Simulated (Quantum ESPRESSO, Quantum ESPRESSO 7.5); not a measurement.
# 1T-HfS2, 2 layers, AA stacking: a series in biaxial strain

Aim: how the results for 1T-HfS2, 2 layers, AA stacking change with biaxial strain.

Calculated with Quantum ESPRESSO 7.5; plane-wave DFT, PBE, GBRV ultrasoft pseudopotentials (geometry by pw.x at PBE-D3(BJ), GBRV ultrasoft).

This is a report of a sequence of runs, with most program output left out.

### 1. Starting point

The cell holds 6 atoms: 4 S and 2 Hf. Its edges and angles: a = 3.640 Å, b = 3.640 Å, c = 24.624 Å, α = 90.0°, β = 90.0°, γ = 120.0°. It derives from HfS2. Vacuum lies along c.

Set-up: Cell and atoms are first relaxed with a D3(BJ) correction; each strained cell is then held and the atoms relax in it. A periodic run with 15 Å of vacuum in the starting cell gives the vacuum levels, and bands follow along a path.

Members -2, -1, 0, 1 and 2 took the same steps and show in the table alone.

### 2. Relaxing cell and ions of the reference

What the set-up leaves free in this member is relaxed.

ref.relax.in reads:

```
&control
  prefix = 'ref.relax'
  outdir = './out'
  pseudo_dir = './pseudo'
  nstep = 80
  forc_conv_thr = 0.0004
  calculation = 'vc-relax'
  etot_conv_thr = 1e-06
/
&system
  ibrav = 0
  nat = 6
  ntyp = 2
  ecutwfc = 50
  ecutrho = 250
  vdw_corr = 'grimme-d3'
  dftd3_version = 4
  occupations = 'smearing'
  smearing = 'fd'
  degauss = 0.004
/
&electrons
  conv_thr = 1e-09
  mixing_beta = 0.4
  electron_maxstep = 120
  mixing_mode = 'plain'
/
&ions
/
&cell
  cell_dofree = '2Dxy'
  press_conv_thr = 0.3
/
ATOMIC_SPECIES
  S   32.0600  s_pbe_v1.4.uspp.F.UPF
  Hf  178.4900  hf_pbe_v1.uspp.F.UPF
CELL_PARAMETERS angstrom
  3.64000000000000 0.00000000000000 0.00000000000000
  -1.82000000000000 3.15233246977536 0.00000000000000
  0.00000000000000 0.00000000000000 24.62431838148349
ATOMIC_POSITIONS crystal
  S   0.666666666700 0.333333333300 0.304576958591
  Hf  0.000000000000 0.000000000000 0.369800270379
  S   0.333333333300 0.666666666700 0.435023582167
  S   0.666666666700 0.333333333300 0.564976417833
  Hf  0.000000000000 0.000000000000 0.630199729621
  S   0.333333333300 0.666666666700 0.695423041409
K_POINTS automatic
  12 12 1 0 0 0
```

Command:

```sh
> OMP_NUM_THREADS=1 mpirun -n 4 pw.x -nk 4 -in ref.relax.in > ref.relax.out
```

It took 24 min on 4 MPI ranks of Arm Neoverse V1, shared host; peak memory 1.5 GiB.

Step by step (22 of 24):

```csv
step,energy less that of the first step (eV),largest force (eV/Å),volume (Å³)
1,0.0000,1.7778,282.55
2,-0.2774,1.3421,279.38
3,-0.4769,0.8266,276.22
4,-0.5695,0.0401,272.54
5,-0.5739,0.1052,273.50
6,-0.5780,0.1286,274.56
8,-0.5880,0.0819,278.54
9,-0.5886,0.0468,279.14
10,-0.5890,0.0489,279.23
11,-0.5894,0.0701,279.21
12,-0.5901,0.0932,279.15
13,-0.5913,0.1185,279.08
14,-0.5932,0.1468,278.99
15,-0.5961,0.1783,278.87
16,-0.6006,0.2120,278.71
17,-0.6072,0.2443,278.55
19,-0.6216,0.2392,278.23
20,-0.6255,0.1965,278.41
21,-0.6312,0.0292,278.88
22,-0.6313,0.0021,278.92
23,-0.6313,0.0009,278.92
24,-0.6325,0.0008,278.92
```

```csv
cell as run,before,after,change
a (Å),3.640,3.617,-0.6 %
b (Å),3.640,3.617,-0.6 %
```

The atoms that moved most (Å, along periodic axes as changes of fractional coordinates times the final cell, across vacuum about the mean position):

```csv
atom,dx,dy,dz,length
S1,0.000,0.000,0.453,0.453
S6,0.000,0.000,-0.453,0.453
Hf5,0.000,0.000,-0.301,0.301
Hf2,0.000,0.000,0.301,0.301
S4,0.000,0.000,-0.146,0.146
S3,0.000,0.000,0.146,0.146
```

Final coordinates:

```xyz
6
Lattice="3.6165 0.0000 0.0000 -1.8083 3.1320 0.0000 0.0000 0.0000 24.6243" Properties=species:S:1:pos:R:3
S     1.8083    1.0440    7.9532
Hf    0.0000    0.0000    9.4071
S     0.0000    2.0880   10.8581
S     1.8083    1.0440   13.7663
Hf    0.0000    0.0000   15.2172
S     0.0000    2.0880   16.6711
```

 The last row is no step: it is a fresh SCF in the final cell with a new plane-wave basis, -1 meV from the row before.

Read from the output:

```
free energy  : -5648.2484 eV
Fermi energy : 0.7359 eV
```

### 3. Relaxing the ions, -4 %

m0.relax.in reads:

```
&control
  prefix = 'm0.relax'
  outdir = './out'
  pseudo_dir = './pseudo'
  nstep = 40
  forc_conv_thr = 0.0003
  calculation = 'relax'
  tstress = .true.
/
&system
  ibrav = 0
  nat = 6
  ntyp = 2
  ecutwfc = 50
  ecutrho = 250
  vdw_corr = 'grimme-d3'
  dftd3_version = 4
  occupations = 'smearing'
  smearing = 'fd'
  degauss = 0.002
/
&electrons
  conv_thr = 1e-09
  mixing_beta = 0.4
  electron_maxstep = 120
  mixing_mode = 'plain'
/
&ions
/
ATOMIC_SPECIES
  S   32.0600  s_pbe_v1.4.uspp.F.UPF
  Hf  178.4900  hf_pbe_v1.uspp.F.UPF
CELL_PARAMETERS angstrom
  3.47186333664000 0.00000000000000 0.00000000000000
  -1.73593166880000 3.00672184800000 0.00000000000000
  0.00000000000000 0.00000000000000 24.62431838100000
ATOMIC_POSITIONS crystal
  S   0.666666666700 0.333333333300 0.322981570700
  Hf  0.000000000000 0.000000000000 0.382025112400
  S   0.333333333300 0.666666666700 0.440948283700
  S   0.666666666700 0.333333333300 0.559051716300
  Hf  0.000000000000 0.000000000000 0.617974887600
  S   0.333333333300 0.666666666700 0.677018429300
K_POINTS automatic
  12 12 1 0 0 0
```

Command:

```sh
> OMP_NUM_THREADS=1 mpirun -n 4 pw.x -nk 4 -in m0.relax.in > m0.relax.out
```

Run time: 14 min. Hardware: 4 MPI ranks; peak memory 1.3 GiB; 56 min of CPU time.

Relaxation path:

```csv
step,energy less that of the first step (eV),largest force (eV/Å)
1,0.0000,0.9263
2,-0.0593,0.6397
3,-0.0996,0.3370
4,-0.1146,0.0209
5,-0.1146,0.0143
6,-0.1146,0.0194
7,-0.1147,0.0248
8,-0.1148,0.0304
9,-0.1150,0.0358
10,-0.1152,0.0407
11,-0.1155,0.0440
12,-0.1159,0.0425
13,-0.1162,0.0306
14,-0.1163,0.0203
15,-0.1163,0.0010
```

The atoms that moved most (Å):

```csv
atom,dx,dy,dz,length
S1,0.000,0.000,-0.107,0.107
S6,0.000,0.000,0.107,0.107
Hf5,0.000,0.000,0.043,0.043
Hf2,0.000,0.000,-0.043,0.043
S3,0.000,0.000,0.021,0.021
S4,0.000,0.000,-0.021,0.021
```

The relaxed structure:

```xyz
6
Lattice="3.4719 0.0000 0.0000 -1.7359 3.0067 0.0000 0.0000 0.0000 24.6243" Properties=species:S:1:pos:R:3
S     1.7359    1.0022    7.8460
Hf    0.0000    0.0000    9.3642
S     0.0000    2.0045   10.8792
S     1.7359    1.0022   13.7451
Hf    0.0000    0.0000   15.2601
S     0.0000    2.0045   16.7783
```

The relaxation lowers the energy by 19 meV an atom.

Read from the output:

- free energy: -5648.0138 eV
- Fermi energy: 1.283 eV

### 4. Self-consistent run, -4 %

The self-consistent run of this member.

Level of this step: plane-wave DFT, PBE, GBRV ultrasoft pseudopotentials (Quantum ESPRESSO 7.5).

m0.scf.in reads:

```
&control
  prefix = 'm0.scf'
  outdir = './out'
  pseudo_dir = './pseudo'
  calculation = 'scf'
  tprnfor = .true.
/
&system
  ibrav = 0
  nat = 6
  ntyp = 2
  ecutwfc = 40
  ecutrho = 200
  occupations = 'smearing'
  smearing = 'fd'
  degauss = 0.002
  nbnd = 28
/
&electrons
  conv_thr = 1e-09
  mixing_beta = 0.4
  electron_maxstep = 120
  mixing_mode = 'plain'
/
ATOMIC_SPECIES
  S   32.0600  s_pbe_v1.4.uspp.F.UPF
  Hf  178.4900  hf_pbe_v1.uspp.F.UPF
CELL_PARAMETERS angstrom
  3.47186333664000 0.00000000000000 0.00000000000000
  -1.73593166880000 3.00672184800000 0.00000000000000
  0.00000000000000 0.00000000000000 24.62431838100000
ATOMIC_POSITIONS crystal
  S   0.666666666700 0.333333333300 0.318629599000
  Hf  0.000000000000 0.000000000000 0.380282206000
  S   0.333333333300 0.666666666700 0.441808372600
  S   0.666666666700 0.333333333300 0.558191627400
  Hf  0.000000000000 0.000000000000 0.619717794000
  S   0.333333333300 0.666666666700 0.681370401000
K_POINTS automatic
  12 12 1 0 0 0
```

Command:

```sh
> OMP_NUM_THREADS=1 mpirun -n 4 pw.x -nk 4 -in m0.scf.in > m0.scf.out
```

Elapsed: 45 s, on 4 MPI ranks; peak memory 0.9 GiB.

This step gave:

```
free energy                          : -5646.2477 eV
Fermi energy                         : 1.279 eV
valence top, on the run's zero       : 0.9933 eV
conduction bottom, on the run's zero : 1.578 eV
gap by band count                    : 0.5850 eV
```

### 5. Electrostatic potential, -4 %

plot_num = 11 writes the bare and Hartree potential, from which vacuum levels or, in a crystal, the mean potential are read.

m0.pot.in reads:

```
&inputpp
  prefix = 'm0.scf'
  outdir = './out'
  filplot = 'm0.pot.dat'
  plot_num = 11
/
```

Command:

```sh
> OMP_NUM_THREADS=1 mpirun -n 4 pp.x -in m0.pot.in > m0.pot.out
```

Run time: 1.2 s. Hardware: 4 MPI ranks; peak memory 0.16 GiB; 4.5 s of CPU time.

This step gave:

| Property | Result |
| --- | --- |
| slope of the potential above | 2.96e-5 eV/Å |
| upper vacuum line continued to the top atoms, over the valence top | 5.994 eV |
| slope of the potential below | -1.82e-5 eV/Å |
| lower vacuum line continued to the bottom atoms, over the valence top | 5.994 eV |
| vacuum level at the upper face over the valence top of the mesh | 5.994 eV |
| vacuum level at the lower face over the valence top of the mesh | 5.994 eV |

Electrostatic potential energy of an electron; zero at the highest filled level of the SCF mesh. Table of potential energy, planar mean by z:

```csv
z (Å),"potential energy, planar mean (eV)"
0.0,5.99
0.5,5.99
1.0,5.99
1.5,5.99
2.0,5.99
2.5,5.99
3.0,5.99
3.5,5.99
4.0,5.99
4.5,5.99
5.0,5.99
5.5,5.97
6.0,5.87
6.5,5.40
7.0,3.02
7.5,-5.80
8.0,-10.2
8.5,-5.68
9.0,-6.23
9.5,-5.99
10.0,-5.74
10.5,-8.14
11.0,-9.55
11.5,-0.0457
12.0,4.53
12.5,4.86
13.0,1.86
13.5,-7.79
14.0,-9.49
14.5,-5.56
15.0,-6.17
15.5,-6.13
16.0,-5.52
16.5,-9.19
17.0,-8.15
17.5,1.61
18.0,5.10
18.5,5.81
19.0,5.96
19.5,5.99
20.0,5.99
20.5,5.99
21.0,5.99
21.5,5.99
22.0,5.99
22.5,5.99
23.0,5.99
23.5,5.99
24.0,5.99
24.5,5.99
```

### 6. Band structure, -4 %

Bands along a path place the edges.

m0.bands.in is the input of step 4 with these lines changed:

```diff
@@ -1,7 +1,6 @@
 &control
-  prefix = 'm0.scf'
+  prefix = 'm0.bands'
   outdir = './out'
   pseudo_dir = './pseudo'
-  calculation = 'scf'
-  tprnfor = .true.
+  calculation = 'bands'
 /
@@ -16,6 +15,6 @@
   degauss = 0.002
-  nbnd = 28
+  nbnd = 30
 /
 &electrons
-  conv_thr = 1e-09
+  conv_thr = 1e-07
   mixing_beta = 0.4
@@ -38,3 +37,7 @@
   S   0.333333333300 0.666666666700 0.681370401000
-K_POINTS automatic
-  12 12 1 0 0 0
+K_POINTS crystal_b
+4
+  0.0000000000 0.0000000000 0.0000000000 12
+  0.5000000000 0.0000000000 0.0000000000 12
+  0.3333333333 0.3333333333 0.0000000000 12
+  0.0000000000 0.0000000000 0.0000000000 1
```

Command:

```sh
> cp -r out/m0.scf.save out/m0.bands.save
> cp out/m0.scf.xml out/m0.bands.xml
> OMP_NUM_THREADS=1 mpirun -n 4 pw.x -nk 4 -in m0.bands.in > m0.bands.out
```

The job ended after 46 s (4 MPI ranks; peak memory 0.44 GiB).

Numbers from this step:

```
valence top, on the run's zero : 0.9935 eV
gap by band count              : 0.5849 eV
```

Band numbers count within the set of bands kept for display. Electronic bands along the path, in eV, zero at the highest filled level of the SCF mesh; v1 is the highest filled band, c1 the lowest empty one:

```csv
point,v4,v3,v2,v1,c1,c2,c3,c4
Γ,-0.08,-0.08,0.00,0.00,1.97,1.97,1.99,1.99
halfway,-1.24,-1.06,-0.94,-0.83,1.21,1.30,3.21,3.35
M,-2.03,-1.43,-1.19,-1.02,0.59,0.73,4.53,4.53
halfway,-2.45,-2.21,-1.89,-1.64,1.59,1.83,4.01,4.10
K,-2.42,-2.28,-2.28,-2.09,3.01,3.09,3.21,3.21
halfway,-1.91,-1.90,-1.11,-0.92,2.02,2.17,2.27,2.50
Γ,-0.08,-0.08,0.00,0.00,1.97,1.97,1.99,1.99
```

Along this path the valence top lies at Γ and the conduction bottom at M.

### 7. Relaxing the ions, -3 %

Level of this step: plane-wave DFT, PBE-D3(BJ), GBRV ultrasoft pseudopotentials (Quantum ESPRESSO 7.5).

m1.relax.in reads:

```
&control
  prefix = 'm1.relax'
  outdir = './out'
  pseudo_dir = './pseudo'
  nstep = 40
  forc_conv_thr = 0.0003
  calculation = 'relax'
  tstress = .true.
/
&system
  ibrav = 0
  nat = 6
  ntyp = 2
  ecutwfc = 50
  ecutrho = 250
  vdw_corr = 'grimme-d3'
  dftd3_version = 4
  occupations = 'smearing'
  smearing = 'fd'
  degauss = 0.002
/
&electrons
  conv_thr = 1e-09
  mixing_beta = 0.4
  electron_maxstep = 120
  mixing_mode = 'plain'
/
&ions
/
ATOMIC_SPECIES
  S   32.0600  s_pbe_v1.4.uspp.F.UPF
  Hf  178.4900  hf_pbe_v1.uspp.F.UPF
CELL_PARAMETERS angstrom
  3.50802857973000 0.00000000000000 0.00000000000000
  -1.75401429035000 3.03804186725000 0.00000000000000
  0.00000000000000 0.00000000000000 24.62431838100000
ATOMIC_POSITIONS crystal
  S   0.666666666700 0.333333333300 0.322981570700
  Hf  0.000000000000 0.000000000000 0.382025112400
  S   0.333333333300 0.666666666700 0.440948283700
  S   0.666666666700 0.333333333300 0.559051716300
  Hf  0.000000000000 0.000000000000 0.617974887600
  S   0.333333333300 0.666666666700 0.677018429300
K_POINTS automatic
  12 12 1 0 0 0
```

Command:

```sh
> OMP_NUM_THREADS=1 mpirun -n 4 pw.x -nk 4 -in m1.relax.in > m1.relax.out
```

Elapsed: 14 min, on 4 MPI ranks; peak memory 1.4 GiB.

The steps of the relaxation:

```csv
step,energy less that of the first step (eV),largest force (eV/Å)
1,0.0000,0.6709
2,-0.0314,0.4731
3,-0.0534,0.2638
4,-0.0628,0.0155
5,-0.0628,0.0119
6,-0.0629,0.0145
7,-0.0629,0.0171
8,-0.0630,0.0197
9,-0.0631,0.0222
10,-0.0632,0.0246
11,-0.0634,0.0257
12,-0.0636,0.0247
13,-0.0638,0.0175
14,-0.0638,0.0116
15,-0.0638,0.0037
```

The atoms that moved most (Å):

```csv
atom,dx,dy,dz,length
S6,0.000,0.000,0.080,0.080
S1,0.000,0.000,-0.080,0.080
Hf2,0.000,0.000,-0.032,0.032
Hf5,0.000,0.000,0.032,0.032
S3,0.000,0.000,0.017,0.017
S4,0.000,0.000,-0.017,0.017
```

The relaxation lowers the energy by 11 meV an atom.

Read from the output:

```
free energy  : -5648.1206 eV
Fermi energy : 1.141 eV
```

### 8. SCF with pw.x, -3 %

Level of this step: plane-wave DFT, PBE, GBRV ultrasoft pseudopotentials (Quantum ESPRESSO 7.5).

m1.scf.in reads:

```
&control
  prefix = 'm1.scf'
  outdir = './out'
  pseudo_dir = './pseudo'
  calculation = 'scf'
  tprnfor = .true.
/
&system
  ibrav = 0
  nat = 6
  ntyp = 2
  ecutwfc = 40
  ecutrho = 200
  occupations = 'smearing'
  smearing = 'fd'
  degauss = 0.002
  nbnd = 28
/
&electrons
  conv_thr = 1e-09
  mixing_beta = 0.4
  electron_maxstep = 120
  mixing_mode = 'plain'
/
ATOMIC_SPECIES
  S   32.0600  s_pbe_v1.4.uspp.F.UPF
  Hf  178.4900  hf_pbe_v1.uspp.F.UPF
CELL_PARAMETERS angstrom
  3.50802857973000 0.00000000000000 0.00000000000000
  -1.75401429035000 3.03804186725000 0.00000000000000
  0.00000000000000 0.00000000000000 24.62431838100000
ATOMIC_POSITIONS crystal
  S   0.666666666700 0.333333333300 0.319724979000
  Hf  0.000000000000 0.000000000000 0.380743750400
  S   0.333333333300 0.666666666700 0.441636949900
  S   0.666666666700 0.333333333300 0.558363050100
  Hf  0.000000000000 0.000000000000 0.619256249600
  S   0.333333333300 0.666666666700 0.680275021000
K_POINTS automatic
  12 12 1 0 0 0
```

Command:

```sh
> OMP_NUM_THREADS=1 mpirun -n 4 pw.x -nk 4 -in m1.scf.in > m1.scf.out
```

Elapsed: 51 s, on 4 MPI ranks; peak memory 0.94 GiB.

This step gave:

| Item | Value |
| --- | --- |
| free energy | -5646.3844 eV |
| Fermi energy | 1.138 eV |
| valence top, on the run's zero | 0.7707 eV |
| conduction bottom, on the run's zero | 1.519 eV |
| gap by band count | 0.7488 eV |

### 9. Relaxing the ions, 3 %

Level of this step: plane-wave DFT, PBE-D3(BJ), GBRV ultrasoft pseudopotentials (Quantum ESPRESSO 7.5).

m7.relax.in reads:

```
&control
  prefix = 'm7.relax'
  outdir = './out'
  pseudo_dir = './pseudo'
  nstep = 40
  forc_conv_thr = 0.0003
  calculation = 'relax'
  tstress = .true.
/
&system
  ibrav = 0
  nat = 6
  ntyp = 2
  ecutwfc = 50
  ecutrho = 250
  vdw_corr = 'grimme-d3'
  dftd3_version = 4
  occupations = 'smearing'
  smearing = 'fd'
  degauss = 0.002
/
&electrons
  conv_thr = 1e-09
  mixing_beta = 0.4
  electron_maxstep = 120
  mixing_mode = 'plain'
/
&ions
/
ATOMIC_SPECIES
  S   32.0600  s_pbe_v1.4.uspp.F.UPF
  Hf  178.4900  hf_pbe_v1.uspp.F.UPF
CELL_PARAMETERS angstrom
  3.72502003827000 0.00000000000000 0.00000000000000
  -1.86251001965000 3.22596198275000 0.00000000000000
  0.00000000000000 0.00000000000000 24.62431838100000
ATOMIC_POSITIONS crystal
  S   0.666666666700 0.333333333300 0.322981570700
  Hf  0.000000000000 0.000000000000 0.382025112400
  S   0.333333333300 0.666666666700 0.440948283700
  S   0.666666666700 0.333333333300 0.559051716300
  Hf  0.000000000000 0.000000000000 0.617974887600
  S   0.333333333300 0.666666666700 0.677018429300
K_POINTS automatic
  12 12 1 0 0 0
```

Command:

```sh
> OMP_NUM_THREADS=1 mpirun -n 4 pw.x -nk 4 -in m7.relax.in > m7.relax.out
```

Run time: 15 min. Hardware: 4 MPI ranks; peak memory 1.5 GiB; 61 min of CPU time.

Step by step:

```csv
step,energy less that of the first step (eV),largest force (eV/Å)
1,0.0000,0.5425
2,-0.0215,0.4252
3,-0.0389,0.2953
4,-0.0527,0.0988
5,-0.0542,0.0110
6,-0.0542,0.0104
7,-0.0542,0.0100
8,-0.0543,0.0102
9,-0.0543,0.0104
10,-0.0544,0.0105
11,-0.0544,0.0104
12,-0.0545,0.0100
13,-0.0547,0.0093
14,-0.0549,0.0082
15,-0.0551,0.0062
```

The atoms that moved most (Å):

```csv
atom,dx,dy,dz,length
S1,0.000,0.000,0.071,0.071
S6,0.000,0.000,-0.071,0.071
S3,0.000,0.000,-0.029,0.029
S4,0.000,0.000,0.029,0.029
Hf5,0.000,0.000,-0.021,0.021
Hf2,0.000,0.000,0.021,0.021
```

The relaxed structure:

```xyz
6
Lattice="3.7250 0.0000 0.0000 -1.8625 3.2260 0.0000 0.0000 0.0000 24.6243" Properties=species:S:1:pos:R:3
S     1.8625    1.0753    8.0244
Hf    0.0000    0.0000    9.4282
S     0.0000    2.1506   10.8291
S     1.8625    1.0753   13.7953
Hf    0.0000    0.0000   15.1961
S     0.0000    2.1506   16.5999
```

The relaxation lowers the energy by 9 meV an atom.

Read from the output:

```
free energy  : -5648.1272 eV
Fermi energy : 0.3127 eV
```

[end of part 1 of 2]

[Logs are printed without paths, hosts, clocks, repeated set-up lines and the standing remarks that a program may print on its own settings, such as how far it seeks lower states.]

[Hosts, paths, dates, database ids (printed as entryN), source tags and the programs' standing remarks are cut or masked in the printed files.]

[Maps of the electrostatic potential energy from the unnamed code leave out the sawtooth potential of an applied field or a dipole correction, so their vacuum need not be flat; planar profiles and work functions include it.]
